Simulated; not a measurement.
# What other settings do to the phonons of (SiC)1(MgO)3 [0001] superlattice, started as wurtzite

Which inputs matter for the phonons of (SiC)1(MgO)3 [0001] superlattice, started as wurtzite, and which break the run?

Calculated with an electronic-structure code; DFT PBEsol, scalar-relativistic, plane waves, PAW.

The structure was built from a prototype and need not be the compound's stable phase.

## 1. The structure

Symmetry: P3m1, No. 156, trigonal system. Conventional cell: a = 3.315 Å, b = 3.315 Å, c = 10.338 Å, α = 90.00°, β = 90.00°, γ = 120.00°. Nearest to C lie 1 Si at 1.70 Å and 3 Mg at 2.08 Å. Nearest to Mg lie 1 O at 2.02 Å and 3 C at 2.08 Å. Nearest to Mg lie 4 O at 1.97 to 2.01 Å. Nearest to Mg lie 4 O at 1.97 to 2.09 Å. Nearest to O lie 4 Mg at 1.97 to 2.02 Å. Nearest to O lie 4 Mg at 1.97 to 2.01 Å. Farther neighbours and most contacts between anions are not listed.

## 2. Modes at Γ

The cell comes from relaxations at this level that are not shown. The zone centre is the only wavevector solved here; it holds the modes that light can see, as far as symmetry allows. No field response is asked, since the mesh shows no gap.

File input.yaml:

```yaml
crystal:
  lattice:
    - [3.3151963347, 0.0, 0.0]
    - [-1.6575981673, 2.8710442444, 0.0]
    - [0.0, 0.0, 10.3376472504]
  atoms:
    - { symbol: C, position: [0.3333333333, 0.6666666667, 0.1757132718] }
    - { symbol: Mg, position: [0.6666666667, 0.3333333333, 0.2549953568] }
    - { symbol: Mg, position: [0.3333333333, 0.6666666667, 0.495321953] }
    - { symbol: Mg, position: [0.6666666667, 0.3333333333, 0.7348127706] }
    - { symbol: O, position: [0.6666666667, 0.3333333333, 0.4508227608] }
    - { symbol: O, position: [0.3333333333, 0.6666666667, 0.6900257389] }
    - { symbol: O, position: [0.6666666667, 0.3333333333, 0.9369077861] }
    - { symbol: Si, position: [0.3333333333, 0.6666666667, 0.0114003619] }
kpoints:
  mp_grid: { grid: [12, 12, 4] }
hamiltonian:
  xc: pbesol
scf:
  occupations: { method: methfessel_paxton, width: 0.2 }
output:
  eigenvalues: true
phonons:
  method: dfpt
```

Started as:

```
dft run input.yaml --threads 4 --pin off --max-ram 14336MiB --backend cpu --events-out ev --progress --plain --runs-dir out
```

Numbers of over 12 decimals in the logs are rounded to 6 here.

What it wrote:

```text
Engine: dft, x86_64-unknown-linux-gnu
Pseudopotentials: kind: paw
Pseudopotential: C, paw, valence charge 4, recommended cutoff 420 eV (normal), C.paw
Pseudopotential: Mg, paw, valence charge 10, recommended cutoff 420 eV (normal), Mg.paw
Pseudopotential: O, paw, valence charge 6, recommended cutoff 420 eV (normal), O.paw
Pseudopotential: Si, paw, valence charge 4, recommended cutoff 420 eV (normal), Si.paw
Functional definition: PBEsol
  exchange = pbesol_x
  correlation = pbesol_c
Crystal: 8 atoms, lattice volume = 98.395 Å³
Basis set: ecut = 420 eV, 1967 PW (Γ), exchange–correlation on 48×48×144 points (8 copies of the dense FFT grid, shifted against one another)
Bands: 36, of which v1, the nominal top of the filled ones, is band 28 counted from 1 (27 counted from 0)
Symmetry: 6 space group operations
k-points: 164 of 576 (irreducible under 2 space group operations, time reversal used)
Non-local potential: C, projectors of the file, l = 0: 2, l = 1: 2, l = 2: 1
Non-local potential: Mg, projectors of the file, l = 0: 3, l = 1: 2, l = 2: 1
Non-local potential: O, projectors of the file, l = 0: 2, l = 1: 2, l = 2: 1
Non-local potential: Si, projectors of the file, l = 0: 2, l = 1: 2, l = 2: 2
PAW form: soft (Blöchl's): semilocal exchange-correlation on the pseudo side does not see the compensation charge
PAW frozen core: C, regenerated for the run's functional, and the local potential with it (the file was generated under x = pbe(κ = 0.804, μ = 0.219515), c = pbe(β = 0.066725))
PAW frozen core: Mg, regenerated for the run's functional, and the local potential with it (the file was generated under x = pbe(κ = 0.804, μ = 0.219515), c = pbe(β = 0.066725))
PAW frozen core: O, regenerated for the run's functional, and the local potential with it (the file was generated under x = pbe(κ = 0.804, μ = 0.219515), c = pbe(β = 0.066725))
PAW frozen core: Si, regenerated for the run's functional, and the local potential with it (the file was generated under x = pbe(κ = 0.804, μ = 0.219515), c = pbe(β = 0.066725))
PAW one-centre angular grid: C, 110 points (default); XC on 64 Gauss nodes
PAW one-centre angular grid: Mg, 110 points (default); XC on 64 Gauss nodes
PAW one-centre angular grid: O, 110 points (default); XC on 64 Gauss nodes
PAW one-centre angular grid: Si, 110 points (default); XC on 64 Gauss nodes
Initial density: superposition of atomic densities (neutral atoms: chi_scale 0, normalization atom), corrected by the library's trained network
Initial wavefunctions: pseudopotential atomic-orbital guess
Functional: x = pbesol(κ = 0.804, μ = 0.123457), c = pbesol(β = 0.046)
SCF iter   1: F=—  HF=-8290.434079 eV  |F-HF|=—  |Δ(HF+E_count)|=         —  Δρ=1.49e-2  dr2=4.83e-1  ethr=1.77e-3  ⟨swp⟩=6.7  Hψ=26326  notcnv=0
preconditioner: auto → Kerker (q_TF=auto, 2.484 Å⁻¹)  [metal: Δε(μ)=0.078 eV  Ē_g=12.213 eV  σ=0.200 eV  W_gap=0.31  n_scr=26 (ndim 8)  ℏωp=21.2 eV  f_vac=0.007  D(μ)=1.65/eV (n_scr^D=4)]
SCF iter   2: F=—  HF=-8290.381822 eV  |F-HF|=—  |Δ(HF+E_count)|=   5.23e-2  S|Δr|=    0.00e0  Δρ=6.05e-3  dr2=1.79e-1  ethr=8.62e-4  ⟨swp⟩=1.0  Hψ=7216  notcnv=0
SCF iter   3: F=—  HF=-8290.361719 eV  |F-HF|=—  |Δ(HF+E_count)|=   2.01e-2  S|Δr|=    0.00e0  Δρ=1.97e-3  dr2=5.13e-2  ethr=3.19e-4  ⟨swp⟩=1.0  Hψ=5596  notcnv=0
SCF iter   4: F=—  HF=-8290.354171 eV  |F-HF|=—  |Δ(HF+E_count)|=   7.55e-3  S|Δr|=    0.00e0  Δρ=1.16e-3  dr2=2.06e-2  ethr=9.16e-5  ⟨swp⟩=1.0  Hψ=6459  notcnv=0  defer=37
SCF iter   5: F=—  HF=-8290.349706 eV  |F-HF|=—  |Δ(HF+E_count)|=   4.46e-3  S|Δr|=    0.00e0  Δρ=8.96e-4  dr2=6.50e-3  ethr=3.68e-5  ⟨swp⟩=1.0  Hψ=6317  notcnv=0  defer=101
SCF iter   6: F=—  HF=-8290.347942 eV  |F-HF|=—  |Δ(HF+E_count)|=   1.76e-3  S|Δr|=    0.00e0  Δρ=4.55e-4  dr2=1.54e-3  ethr=1.16e-5  ⟨swp⟩=2.6  Hψ=9815  notcnv=0  defer=108
SCF iter   7: F=—  HF=-8290.347594 eV  |F-HF|=—  |Δ(HF+E_count)|=   3.47e-4  S|Δr|=    0.00e0  Δρ=2.11e-4  dr2=2.60e-4  ethr=2.74e-6  ⟨swp⟩=2.2  Hψ=9656  notcnv=0  defer=108
SCF iter   8: F=—  HF=-8290.347548 eV  |F-HF|=—  |Δ(HF+E_count)|=   4.60e-5  S|Δr|=    0.00e0  Δρ=9.76e-5  dr2=5.65e-5  ethr=4.65e-7  ⟨swp⟩=2.0  Hψ=8063  notcnv=0  defer=175
SCF iter   9: F=—  HF=-8290.347545 eV  |F-HF|=—  |Δ(HF+E_count)|=   3.51e-6  S|Δr|=    0.00e0  Δρ=4.27e-5  dr2=1.74e-5  ethr=1.01e-7  ⟨swp⟩=1.0  Hψ=5649  notcnv=0  defer=187
SCF iter  10: F=—  HF=-8290.347542 eV  |F-HF|=—  |Δ(HF+E_count)|=   3.10e-6  S|Δr|=    0.00e0  Δρ=2.82e-5  dr2=4.81e-6  ethr=3.12e-8  ⟨swp⟩=2.4  Hψ=9641  notcnv=0  defer=191
SCF iter  11: F=—  HF=-8290.347541 eV  |F-HF|=—  |Δ(HF+E_count)|=   5.39e-7  S|Δr|=    0.00e0  Δρ=2.13e-5  dr2=1.34e-6  ethr=8.58e-9  ⟨swp⟩=2.7  Hψ=10530  notcnv=0  defer=221
SCF iter  12: F=—  HF=-8290.347541 eV  |F-HF|=—  |Δ(HF+E_count)|=   4.32e-7  S|Δr|=    0.00e0  Δρ=7.92e-6  dr2=1.82e-7  ethr=2.39e-9  ⟨swp⟩=2.6  Hψ=9285  notcnv=0  defer=221
SCF iter  13: F=—  HF=-8290.347541 eV  |F-HF|=—  |Δ(HF+E_count)|=   3.28e-9  S|Δr|=    0.00e0  Δρ=2.13e-6  dr2=6.44e-9  ethr=3.25e-10  ⟨swp⟩=2.0  Hψ=7157  notcnv=0  defer=224
SCF iter  14: F=—  HF=-8290.347541 eV  |F-HF|=—  |Δ(HF+E_count)|=   2.60e-9  S|Δr|=    0.00e0  Δρ=7.86e-7  dr2=9.89e-10  ethr=1.15e-11  ⟨swp⟩=2.0  Hψ=7788  notcnv=0  defer=224
SCF iter  15: F=—  HF=-8290.347541 eV  |F-HF|=—  |Δ(HF+E_count)|=  4.37e-11  S|Δr|=    0.00e0  Δρ=3.89e-7  dr2=2.31e-10  ethr=1.77e-12  ⟨swp⟩=2.0  Hψ=7594  notcnv=0  defer=224
SCF iter  16: F=—  HF=-8290.347541 eV  |F-HF|=—  |Δ(HF+E_count)|=  1.27e-11  S|Δr|=    0.00e0  Δρ=1.29e-7  dr2=6.73e-11  ethr=1.00e-12  ⟨swp⟩=2.0  Hψ=5734  notcnv=0  defer=224
SCF iter  17: F=—  HF=-8290.347541 eV  |F-HF|=—  |Δ(HF+E_count)|=  9.09e-12  S|Δr|=    0.00e0  Δρ=4.23e-8  dr2=1.70e-11  ethr=1.00e-12  ⟨swp⟩=1.0  Hψ=5556  notcnv=0  defer=224
SCF iter  18: F=-8290.347541 eV  HF=-8290.347541 eV  |F-HF|=3.64e-12  |Δ(HF+E_count)|=  1.82e-12  S|Δr|=    0.00e0  Δρ=2.23e-8  dr2=4.35e-12  ethr=1.00e-12  ⟨swp⟩=11.4  Hψ=28451  notcnv=0
SCF 1 converged in 18 iterations: F = -8290.347541 eV  dr2 = 4.35e-12
  greatest PAW one-centre occupation: 1.000 electrons in one spin orbital (limit 2), on the Mg atom at site 1 (counted from 0), in its partial waves of l = 0
DFPT response loops at Γ: preconditioner auto → Kerker (q_TF=auto, 2.484 Å⁻¹) (partly filled bands, converged f_vac=0.008); β = 1.00, the filter's whole step (`scf.mixing.beta` (0.50) is not read by the response loops under this deck's `scf.mixing.preconditioner`; to damp them name `kerker` or `kerker_dos`, under which they read `scf.mixing.beta`, and type it under 1.00, their step now; both keys bind the ground state too); Broyden in place of MSR1
SCF converged after 18 iterations
Stability not checked: this state was not tested for a lower state beside it, because cold or Methfessel-Paxton smearing, or corrected tetrahedra, fill the levels in a way that the test cannot read (fill_not_monotonic; see scf.lower_state_search)
Free energy (F): -8290.347541 eV
Harris-Foulkes:  -8290.347541 eV  (|F-HF|=3.64e-12)
Internal energy: -8290.347630 eV  (E = F + TS)
E sigma→0 (E₀):  -8290.347563 eV
Entropy (-TS):   0.000090 eV (0.011 meV/atom)
Fermi energy:    7.746998 eV
Step filling:    the computed levels leave a gap of 0.0000 eV = 0.0 smearing widths at the electron count; against every level under it full and every level over it empty, smearing changes F+E_penalty+E_count by -4.220 meV and its σ→0 estimate by -4.242 meV
--- Per-component energies (eV) ---
  E_band       = -1001.099211
  E_kinetic    = 886.033524
  E_local      = -6492.293584  (includes V_loc(G=0)·N_el)
  E_nonlocal   = 484.129101
  E_hartree    = 2406.684762
  E_xc         = -410.421226
  E_vxc        = -502.852496  (∫ρ·V_xc dr)
  E_paw        = -1890.960369  (= ΣΔE_a)
  E_vpaw       = -189.492626  (= ΣTr[D̂ρ^β])
  E_aug_tail   = 0.007277  (compensation charges beyond the density's cutoff)
  E_ewald      = -3273.862228
  E_core_change = 0.335112  (= ΣΔE_core)
  E_smearing   = 0.000090  (= −TS)
  E_closure    = -0.000000  (closes the sum)
  Σ components = -8290.347541   (vs F -8290.347541, Δ=0.00e0)
--- Band table (eV; the first three rows and the last of 164) ---
  k-point 0: bands = [... 24 lower, 4.2234, 4.7059, 5.8316, 8.1241, 8.1241, 9.3957, 11.0597, 12.9499, ... 4 higher]
  k-point 1: bands = [... 24 lower, 4.2236, 4.3458, 6.0642, 8.1242, 8.1242, 9.2485, 11.2238, 12.9496, ... 4 higher]
  k-point 2: bands = [... 24 lower, 4.2237, 4.2237, 6.2499, 8.1243, 8.1243, 9.1108, 11.3844, 12.9493, ... 4 higher]
  k-point 163: bands = [... 24 lower, 3.9062, 4.7928, 5.1972, 6.3175, 9.3810, 10.3223, 11.9197, 12.4113, ... 4 higher]
--- Phonons (Γ-DFPT): 16 representative perturbations + reference, on 164 of 576 k-points (Σ response iterations 48) ---
  k mesh reduced under 2 symmetry operations, with k and −k counted as one. Each operation leaves every solved perturbation unchanged. A smaller set is not used because it would not reduce the number of displacements times k-points to solve
  ASR residual: 2.228e-4 → 0.000e0 eV/Å²; symmetrization residual: 1.126e-5 eV/Å²
  ASR residual per site (eV/Å²): 1.25e-5 6.73e-5 8.88e-5 2.23e-4 5.85e-5 6.26e-5 1.08e-5 4.51e-5
  Γ frequencies (cm⁻¹): -307.15 -307.15 0.00 0.00 0.00 112.15 112.15 130.90 130.90 178.10 178.10 225.22 271.08 384.64 446.50 506.87 530.27 530.27 532.95 532.95 545.31 545.31 558.54 1009.44
  non-analytic LO–TO correction: not included (Born effective charges unavailable; polar crystals: no LO–TO splitting at Γ)
```

Elapsed: 2.4 min, on 4 threads of Intel Xeon Platinum 8488C (Sapphire Rapids), shared host; peak memory 1.9 GiB; 8.9 min of CPU time.

This step gave:

* volume per atom: 12.30 Å³
* gap on the k-mesh: 0 eV
* sum-rule residual before enforcement: 2.23e-4 eV/Å²
* point group: 3m
* highest optical mode at the zone centre (no LO-TO term): 1009 cm⁻¹
* lowest optical zone-centre mode: -307.1 cm⁻¹

Patterns of degenerate modes are one choice out of their space. Modes at Γ, with each element's share of the kinetic energy (negative means imaginary):

```tsv
mode	frequency (cm⁻¹)	symmetry	C %	Mg %	O %	Si %
1	-307.1	E	0	0	65	34
2	-307.1	E	0	0	65	34
3	0.0	acoustic	7	45	30	17
4	0.0	acoustic	7	45	30	17
5	0.0	acoustic	7	45	30	17
6	112.2	E	0	23	38	39
7	112.2	E	0	23	38	39
8	130.9	E	17	62	15	6
9	130.9	E	17	62	15	6
10	178.1	E	7	61	29	3
11	178.1	E	7	61	29	3
12	225.2	A1	12	40	16	32
13	271.1	A1	0	64	34	2
14	384.6	A1	1	70	23	7
15	446.5	A1	2	29	54	15
16	506.9	A1	1	21	76	2
17	530.3	E	0	37	63	0
18	530.3	E	0	37	63	0
19	533.0	E	2	39	60	0
20	533.0	E	2	39	60	0
21	545.3	E	66	32	2	0
22	545.3	E	66	32	2	0
23	558.5	A1	0	29	68	3
24	1009.4	A1	76	1	0	22
```

Displacements in mode 1 (-307.1 cm⁻¹), the largest set to 1:
```
C1  -0.10  0.00  0.00
Mg2 -0.05  0.00  0.00
Mg3  0.00  0.00  0.00
Mg4  0.05  0.00  0.00
O5   0.00  0.00  0.00
O6   0.04  0.00  0.00
O7   1.00  0.00  0.00
Si8 -0.55  0.00  0.00
```

Displacements in mode 19 (533.0 cm⁻¹), the largest set to 1:
```
C1  -0.21 -0.14  0.00
Mg2  0.08  0.05  0.00
Mg3 -0.65 -0.45  0.00
Mg4 -0.21 -0.14  0.00
O5   1.00  0.69  0.00
O6   0.33  0.23  0.00
O7   0.00  0.00  0.00
Si8  0.00  0.00  0.00
```

Before it was imposed, the acoustic sum rule was missed by 2.2e-4 eV/Å². Small misses are needed for a sound result but don't prove that mesh and cutoff are converged. The lowest optical mode is imaginary, 307.1i cm⁻¹, so the energy falls along it.

## 3. Test: a typed displacement of 0.3 Å

The change under test: a typed displacement of 0.3 Å. A short step drowns in force noise and a long one picks up anharmonic terms. Against the base run the input also has finite displacements, to which this key belongs, in place of linear response, in the unit cell and a cap on SCF iterations.

Changes to input.yaml since step 2:

```diff
@@ -20,2 +20,3 @@
   occupations: { method: methfessel_paxton, width: 0.2 }
+  max_iter: 90
 output:
@@ -23,2 +24,4 @@
 phonons:
-  method: dfpt
+  method: fd
+  supercell: [1, 1, 1]
+  amplitude: 0.3
```

What it wrote:

```text
Engine: dft, x86_64-unknown-linux-gnu
Pseudopotentials: kind: paw
Pseudopotential: C, paw, valence charge 4, recommended cutoff 420 eV (normal), C.paw
Pseudopotential: Mg, paw, valence charge 10, recommended cutoff 420 eV (normal), Mg.paw
Pseudopotential: O, paw, valence charge 6, recommended cutoff 420 eV (normal), O.paw
Pseudopotential: Si, paw, valence charge 4, recommended cutoff 420 eV (normal), Si.paw
Functional definition: PBEsol
  exchange = pbesol_x
  correlation = pbesol_c
Crystal: 8 atoms, lattice volume = 98.395 Å³
Basis set: ecut = 420 eV, 1967 PW (Γ), exchange–correlation on 48×48×144 points (8 copies of the dense FFT grid, shifted against one another)
Bands: 36, of which v1, the nominal top of the filled ones, is band 28 counted from 1 (27 counted from 0)
Symmetry: 6 space group operations
k-points: 69 of 576 (time reversal used)
Non-local potential: C, projectors of the file, l = 0: 2, l = 1: 2, l = 2: 1
Non-local potential: Mg, projectors of the file, l = 0: 3, l = 1: 2, l = 2: 1
Non-local potential: O, projectors of the file, l = 0: 2, l = 1: 2, l = 2: 1
Non-local potential: Si, projectors of the file, l = 0: 2, l = 1: 2, l = 2: 2
PAW form: soft (Blöchl's): semilocal exchange-correlation on the pseudo side does not see the compensation charge
PAW frozen core: C, regenerated for the run's functional, and the local potential with it (the file was generated under x = pbe(κ = 0.804, μ = 0.219515), c = pbe(β = 0.066725))
PAW frozen core: Mg, regenerated for the run's functional, and the local potential with it (the file was generated under x = pbe(κ = 0.804, μ = 0.219515), c = pbe(β = 0.066725))
PAW frozen core: O, regenerated for the run's functional, and the local potential with it (the file was generated under x = pbe(κ = 0.804, μ = 0.219515), c = pbe(β = 0.066725))
PAW frozen core: Si, regenerated for the run's functional, and the local potential with it (the file was generated under x = pbe(κ = 0.804, μ = 0.219515), c = pbe(β = 0.066725))
PAW one-centre angular grid: C, 110 points (default); XC on 64 Gauss nodes
PAW one-centre angular grid: Mg, 110 points (default); XC on 64 Gauss nodes
PAW one-centre angular grid: O, 110 points (default); XC on 64 Gauss nodes
PAW one-centre angular grid: Si, 110 points (default); XC on 64 Gauss nodes
Initial density: superposition of atomic densities (neutral atoms: chi_scale 0, normalization atom), corrected by the library's trained network
Initial wavefunctions: pseudopotential atomic-orbital guess
Functional: x = pbesol(κ = 0.804, μ = 0.123457), c = pbesol(β = 0.046)
SCF iter   1: F=—  HF=-8290.434079 eV  |F-HF|=—  |Δ(HF+E_count)|=         —  Δρ=1.49e-2  dr2=4.83e-1  ethr=1.77e-3  ⟨swp⟩=6.7  Hψ=11089  notcnv=0
preconditioner: auto → Kerker (q_TF=auto, 2.484 Å⁻¹)  [metal: Δε(μ)=0.078 eV  Ē_g=12.213 eV  σ=0.200 eV  W_gap=0.31  n_scr=26 (ndim 8)  ℏωp=21.2 eV  f_vac=0.007  D(μ)=1.65/eV (n_scr^D=4)]
SCF iter   2: F=—  HF=-8290.381848 eV  |F-HF|=—  |Δ(HF+E_count)|=   5.22e-2  S|Δr|=    0.00e0  Δρ=6.05e-3  dr2=1.79e-1  ethr=8.62e-4  ⟨swp⟩=1.0  Hψ=3036  notcnv=0
SCF iter   3: F=—  HF=-8290.361744 eV  |F-HF|=—  |Δ(HF+E_count)|=   2.01e-2  S|Δr|=    0.00e0  Δρ=1.97e-3  dr2=5.13e-2  ethr=3.19e-4  ⟨swp⟩=1.0  Hψ=2358  notcnv=0
SCF iter   4: F=—  HF=-8290.354170 eV  |F-HF|=—  |Δ(HF+E_count)|=   7.57e-3  S|Δr|=    0.00e0  Δρ=1.16e-3  dr2=2.06e-2  ethr=9.17e-5  ⟨swp⟩=1.0  Hψ=2703  notcnv=0  defer=14
SCF iter   5: F=—  HF=-8290.349678 eV  |F-HF|=—  |Δ(HF+E_count)|=   4.49e-3  S|Δr|=    0.00e0  Δρ=8.94e-4  dr2=6.39e-3  ethr=3.67e-5  ⟨swp⟩=1.0  Hψ=2674  notcnv=0  defer=38
SCF iter   6: F=—  HF=-8290.347950 eV  |F-HF|=—  |Δ(HF+E_count)|=   1.73e-3  S|Δr|=    0.00e0  Δρ=4.53e-4  dr2=1.52e-3  ethr=1.14e-5  ⟨swp⟩=2.6  Hψ=4157  notcnv=0  defer=42
SCF iter   7: F=—  HF=-8290.347605 eV  |F-HF|=—  |Δ(HF+E_count)|=   3.45e-4  S|Δr|=    0.00e0  Δρ=2.08e-4  dr2=2.58e-4  ethr=2.71e-6  ⟨swp⟩=2.2  Hψ=4053  notcnv=0  defer=42
SCF iter   8: F=—  HF=-8290.347560 eV  |F-HF|=—  |Δ(HF+E_count)|=   4.54e-5  S|Δr|=    0.00e0  Δρ=9.65e-5  dr2=5.61e-5  ethr=4.61e-7  ⟨swp⟩=2.0  Hψ=3335  notcnv=0  defer=71
SCF iter   9: F=—  HF=-8290.347544 eV  |F-HF|=—  |Δ(HF+E_count)|=   1.59e-5  S|Δr|=    0.00e0  Δρ=4.29e-5  dr2=1.73e-5  ethr=1.00e-7  ⟨swp⟩=1.8  Hψ=3829  notcnv=0  defer=75
SCF iter  10: F=—  HF=-8290.347540 eV  |F-HF|=—  |Δ(HF+E_count)|=   3.94e-6  S|Δr|=    0.00e0  Δρ=2.76e-5  dr2=4.93e-6  ethr=3.09e-8  ⟨swp⟩=2.0  Hψ=4029  notcnv=0  defer=77
[...]
SCF 1 converged in 15 iterations: F = -8290.347541 eV  dr2 = 3.86e-10
[...]
Symmetry: 2 space group operations
k-points: 164 of 576 (time reversal used)
[...]
SCF 2 converged in 12 iterations: F = -8289.958391 eV  dr2 = 9.58e-12
[...]
SCF 3 converged in 15 iterations: F = -8290.040561 eV  dr2 = 8.68e-11
[...]
SCF 4 converged in 16 iterations: F = -8289.404383 eV  dr2 = 8.24e-11
[...]
SCF 5 converged in 13 iterations: F = -8289.648606 eV  dr2 = 3.62e-11
[...]
SCF 6 converged in 15 iterations: F = -8289.804870 eV  dr2 = 6.94e-11
[...]
SCF 7 converged in 11 iterations: F = -8289.893137 eV  dr2 = 6.27e-12
[...]
SCF 8 converged in 16 iterations: F = -8289.657506 eV  dr2 = 2.77e-11
[...]
the harmonic batch is solved at displacements of 0.0375 Å and a dr2 threshold of 1.0e-9 eV too, to whose constants those of the typed 0.3 Å and 1.0e-9 eV are held (scf.occupations.method, Limitations)
[...]
SCF 22 converged in 14 iterations: F = -8290.335293 eV  dr2 = 5.86e-11
[...]
SCF 23 converged in 14 iterations: F = -8290.339570 eV  dr2 = 2.29e-11
[...]
SCF 24 converged in 14 iterations: F = -8290.339750 eV  dr2 = 2.75e-11
[...]
SCF 25 converged in 14 iterations: F = -8290.339554 eV  dr2 = 1.19e-11
[...]
```

Run time: 4 min. Hardware: 4 threads; peak memory 0.81 GiB.

The run was cut off at its time limit.

The program's message: “Warning: RAYON_”

The fault put into the input: a displacement far too long.

[end of part 1 of 2]

[Logs are printed without paths, hosts, clocks, repeated set-up lines and the standing remarks that a program may print on its own settings, such as how far it seeks lower states.]

[Hosts, paths, dates, database ids (printed as entryN), source tags and the programs' standing remarks are cut or masked in the printed files.]
